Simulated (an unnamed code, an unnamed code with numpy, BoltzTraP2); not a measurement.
# NaAgH2 (invented, alpha-NaFeO2 type): deformation potentials from strained cells, part 2 of 2

Aim: how do the band edges of NaAgH2 (invented, alpha-NaFeO2 type) move and split under small strains? The cell was relaxed beforehand at this level; its volume lies 29.3 % under that of the starting entry.

unnamed code; DFT LDA, scalar-relativistic, plane waves, PAW.

So far. Step 5 (Strained cell: uniform, -0.5 %): The pressure is 0.92 GPa.

## (9) Strained cell: along z, -0.5 %

File input.yaml:

```yaml
crystal:
  lattice:
    - [1.5602667212, 0.9008204115, 5.1180758423]
    - [-1.5602667212, 0.9008204115, 5.1180758423]
    - [0.0, -1.801640823, 5.1180758423]
  atoms:
    - { symbol: Na, position: [1.0, 0.0, 0.0] }
    - { symbol: Ag, position: [0.5, 0.5, 0.5] }
    - { symbol: H, position: [0.2369055112, 0.2369055112, 0.2369055112] }
    - { symbol: H, position: [0.7630944888, 0.7630944888, 0.7630944888] }
kpoints:
  mp_grid: { grid: [9, 9, 9] }
hamiltonian:
  xc: lda
scf:
  occupations: { method: gaussian, width: 0.01 }
  n_extra_bands: 7
output:
  forces: true
  stress: true
  eigenvalues: true
  eigenstates:
    kpoints:
      - [-0.12981253, 0.398079245, 0.397960956]
      - [-0.12981253, 0.397960956, 0.398079245]
      - [0.398079245, -0.12981253, 0.397960956]
      - [0.397960956, -0.12981253, 0.398079245]
      - [0.398079245, 0.397960956, -0.12981253]
      - [0.397960956, 0.398079245, -0.12981253]
      - [-0.016719913, -0.375397291, 0.349542987]
      - [-0.016719913, 0.349542987, -0.375397291]
      - [-0.375397291, -0.016719913, 0.349542987]
      - [0.349542987, -0.016719913, -0.375397291]
      - [-0.375397291, 0.349542987, -0.016719913]
      - [0.349542987, -0.375397291, -0.016719913]
      - [0.0, 0.0, 0.0]
      - [0.000486626, -0.255619087, 0.256208003]
      - [0.000486626, 0.256208003, -0.255619087]
      - [-0.255619087, 0.000486626, 0.256208003]
      - [0.256208003, 0.000486626, -0.255619087]
      - [-0.255619087, 0.256208003, 0.000486626]
      - [0.256208003, -0.255619087, 0.000486626]
  write_potential: true
  volumetric_format: npy
relax:
  adjacent_minimum: "off"
  f_tol: 0.002
  max_steps: 30
```

Command:

```console
$ dft run input.yaml --threads 2 --pin off --max-ram 5120MiB --backend cpu --events-out ev --progress --plain --runs-dir out
```

Elapsed: 2.3 s, on 2 threads of AMD EPYC 9R45, shared host; peak memory 0.44 GiB; 4.2 s of CPU time.

From the run's Fermi level; bands 1 to 15 are filled. Levels at the listed points:

```tsv
k1	k2	k3	band 13 (eV)	band 14 (eV)	band 15 (eV)	band 16 (eV)	band 17 (eV)	band 18 (eV)
-0.1298	0.3981	0.398	-4.962	-4.164	-1.093	0.7052	1.696	7.565
-0.1298	0.398	0.3981	-4.962	-4.164	-1.093	0.7052	1.696	7.565
0.3981	-0.1298	0.398	-4.962	-4.164	-1.093	0.7052	1.696	7.565
0.398	-0.1298	0.3981	-4.962	-4.164	-1.093	0.7052	1.696	7.565
0.3981	0.398	-0.1298	-4.962	-4.164	-1.093	0.7052	1.696	7.565
0.398	0.3981	-0.1298	-4.962	-4.164	-1.093	0.7052	1.696	7.565
-0.0167	-0.3754	0.3495	-4.991	-2.201	-1.171	0.756	2.268	3.966
-0.0167	0.3495	-0.3754	-4.991	-2.201	-1.171	0.756	2.268	3.966
-0.3754	-0.0167	0.3495	-4.991	-2.201	-1.171	0.756	2.268	3.966
0.3495	-0.0167	-0.3754	-4.991	-2.201	-1.171	0.756	2.268	3.966
-0.3754	0.3495	-0.0167	-4.991	-2.201	-1.171	0.756	2.268	3.966
0.3495	-0.3754	-0.0167	-4.991	-2.201	-1.171	0.756	2.268	3.966
0	0	0	-4.827	-4.726	-4.726	1.063	8.026	9.182
5.00e-4	-0.2556	0.2562	-5.086	-3.356	-0.7461	2.142	2.927	3.721
5.00e-4	0.2562	-0.2556	-5.086	-3.356	-0.7461	2.142	2.927	3.721
-0.2556	5.00e-4	0.2562	-5.086	-3.356	-0.7461	2.142	2.927	3.721
0.2562	5.00e-4	-0.2556	-5.086	-3.356	-0.7461	2.142	2.927	3.721
-0.2556	0.2562	5.00e-4	-5.086	-3.356	-0.7461	2.142	2.927	3.721
0.2562	-0.2556	5.00e-4	-5.086	-3.356	-0.7461	2.142	2.927	3.721
```

## (10) Deformation potentials

Levels of different cells share no zero. Differences between bands need none; single edges are taken against a deep semicore band.

This step: DFT LDA, scalar-relativistic, plane waves, PAW (unnamed code with numpy post-processing).

Numbers from this step:

```
modulus for uniform scaling (Voigt)     : 59.4 GPa
conduction volume potential             : -3.183 eV, from the deepest semicore band
valence volume potential                : -2.691 eV, from the deepest semicore band
longitudinal constants                  : 75.4, 75.4, 110.7 GPa, along x, y and z of the run's Cartesian frame, ions relaxed
effective acoustic potentials           : 3.78, 3.54 eV, electrons and holes, as the scattering model takes them: the volume part, with a shear part where a uniaxial potential or b and d were obtained; below cubic symmetry the r.m.s. over the strain directions that were run, each counted once
bulk modulus                            : 59.4 GPa
volume deformation potential of the gap : -0.492 eV, dE_gap/dlnV
pressure coefficient of the gap         : 9.5 meV/GPa
```

Central differences at +-0.005; hydro per unit volume strain; mean over a degenerate set; potential at the nuclei: smooth potential under a Gaussian of 0.2 Å, mean over atoms; neither reference gives absolute potentials. Deformation, by row:

```tsv
strain	band	point	kx (Å⁻¹)	ky (Å⁻¹)	kz (Å⁻¹)	dE/d(strain), from the electrostatic potential at the nuclei (eV)	the same from the deepest semicore band (eV)	lowest branch less the mean (eV)	highest branch less the mean (eV)
hydro	conduction	(0.13,0.6,0.6)	0.951	0.549	-0.543	-	-3.183	-	-
hydro	conduction	(0.02,0.38,0.65)	0.722	1.056	-0.425	-	-4.011	-	-
hydro	conduction	Γ	0	0	0	-	-4.075	-	-
hydro	valence	Γ-S_0 0.74	0.516	-0.892	0	-	-2.691	-	-
xx	conduction	(0.13,0.6,0.6)	0.951	0.549	-0.543	-	-6.311	-	-
xx	conduction	(0.13,0.6,0.6)	0	-1.098	-0.543	-	0.571	-	-
xx	conduction	(0.02,0.38,0.65)	0.722	1.056	-0.425	-	-6.853	-	-
xx	conduction	(0.02,0.38,0.65)	1.276	0.097	-0.425	-	-6.824	-	-
xx	conduction	(0.02,0.38,0.65)	0.554	-1.154	-0.425	-	-5.563	-	-
xx	conduction	Γ	0	0	0	-	0.918	-	-
xx	valence	Γ-S_0 0.74	0.516	-0.892	0	-	-0.012	-	-
xx	valence	Γ-S_0 0.74	-0.515	0.893	0	-	0.006	-	-
xx	valence	Γ-S_0 0.74	-1.031	0	0	-	-6.608	-	-
zz	conduction	(0.13,0.6,0.6)	0.951	0.549	-0.543	-	-1.409	-	-
zz	conduction	(0.02,0.38,0.65)	0.722	1.056	-0.425	-	0.826	-	-
zz	conduction	Γ	0	0	0	-	-13.93	-	-
zz	valence	Γ-S_0 0.74	0.516	-0.892	0	-	-3.232	-	-
```

One per cent more volume, by uniform scaling, moves the gap of 1.46 eV by -5 meV.

## (11) What came out

```
modulus for uniform scaling (Voigt)     : 59.4 GPa
conduction volume potential             : -3.183 eV, from the deepest semicore band
valence volume potential                : -2.691 eV, from the deepest semicore band
longitudinal constants                  : 75.4, 75.4, 110.7 GPa, along x, y and z of the run's Cartesian frame, ions relaxed
effective acoustic potentials           : 3.78, 3.54 eV, electrons and holes, as the scattering model takes them: the volume part, with a shear part where a uniaxial potential or b and d were obtained; below cubic symmetry the r.m.s. over the strain directions that were run, each counted once
bulk modulus                            : 59.4 GPa
volume deformation potential of the gap : -0.492 eV, dE_gap/dlnV
pressure coefficient of the gap         : 9.5 meV/GPa
```

The gap changes by -0.49 eV per unit of uniform volume strain, and by 10 meV per GPa of hydrostatic pressure. Uniform shrinking of the cell opens the gap. Differences between bands need no reference. Shifts of a single edge depend on the reference, and the one used here is not absolute. Spin–orbit coupling is left out, which can shift and split bands of the heavier elements. The structure was built on a prototype and is not known to exist; its stability against other structures was not tested. A zone-centre mode is imaginary: this structure is unstable and would distort. A valley off the symmetry points is so flat that its masses mean little at room temperature. Below cubic symmetry pressure strains the axes unequally, so the pressure coefficient is built from the potentials along the axes and differs from −a/B.

[Launcher and loader lines and one remark on files are left out of these logs.]

[Logs are printed without paths, hosts, clocks, repeated set-up lines and the standing remarks that a program may print on its own settings, such as how far it seeks lower states.]

[Hosts, paths, dates, database ids (printed as entryN), source tags and the programs' standing remarks are cut or masked in the printed files.]
